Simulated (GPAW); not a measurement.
## 2H-VS2 monolayer: dipole along the normal against field, fitted and tested on a withheld row

System: 2H-VS2 monolayer, 2 S and 1 V in the cell. Cell as run: a = 3.186, b = 3.186, c = 20.990 Å, angles 90.0, 90.0, 120.0°, 3 atoms. From the study “Screening of a field by 2H-VS2 monolayer”.

Method: GPAW, PAW setups; layer in a repeated cell with vacuum, relaxation of atoms and in-plane cell; induced dipole against applied field (GPAW 26.7.0). Settings shared by all rows: cutoff 400 eV. One magnetic start was tried; another order may lie lower. The layer's cell and atoms come from the relaxation; spin-orbit coupling and temperature are left out.

Results; the value marked ? is withheld:

```
field (V/Å)  dipole along the normal (e·Å)
       -0.2                        -0.0492
       -0.1                        -0.0246
      -0.05                              ?
          0                         0.0001
       0.05                         0.0123
        0.1                         0.0246
        0.2                         0.0492
        0.3                         0.0738
```

Q: Fit the rows given and predict the dipole along the normal at field = -0.05 V/Å.

**Law.** In a weak field the induced dipole is proportional to the field, so the points should lie on a straight line whose intercept is the permanent dipole. In symbols, p = c0 + c1 F, with dipole along the normal in e·Å.

**Fit.** Least squares on 7 rows: the means are 0.05 for F and 0.0123143 for the value; the sums about the means are Sxx = 0.175 and Sxy = 0.043045. So c1 = Sxy/Sxx = 0.245971 and c0 = 0.0123143 − c1 × 0.05 = 1.5714e-5.

```
field (V/Å)  computed       fit  computed − fit
       -0.2   -0.0492  -0.04918        -0.00002
       -0.1   -0.0246  -0.02458        -0.00002
          0    0.0001   0.00002         0.00008
       0.05    0.0123   0.01231        -0.00001
        0.1    0.0246   0.02461        -0.00001
        0.2    0.0492   0.04921        -0.00001
        0.3    0.0738   0.07381        -0.00001
```

The slope, 0.246 e Å²/V, is the response of the cell; times 14.40 eV Å it is a polarisability volume α of 3.54 Å³. Over the cell's area of 8.789 Å², 4πα/A = 5.06 Å, which in a slab model is d (1 − 1/ε).

**Prediction.** At field = -0.05 V/Å the law predicts -0.01228 e·Å. The computed value is -0.0123 e·Å, within one unit of its last digit of the prediction. The row lies between fitted rows, so this is an interpolation. The miss is of the size of the rounding of the printed values.

Wall times in the study that this comes from, which may hold more runs than are used here (GPAW, whole script, PBE, spin-polarised, VS2, 3 atoms, k-mesh 12×12, cutoff 400 eV): 8 runs, 49 s to 3.8 min each, on 1 thread of Arm Neoverse V2, shared host.

[Logs are printed without paths, hosts, clocks, repeated set-up lines and the standing remarks that a program may print on its own settings, such as how far it seeks lower states.]

[Hosts, paths, dates, database ids (printed as entryN), source tags and the programs' standing remarks are cut or masked in the printed files.]
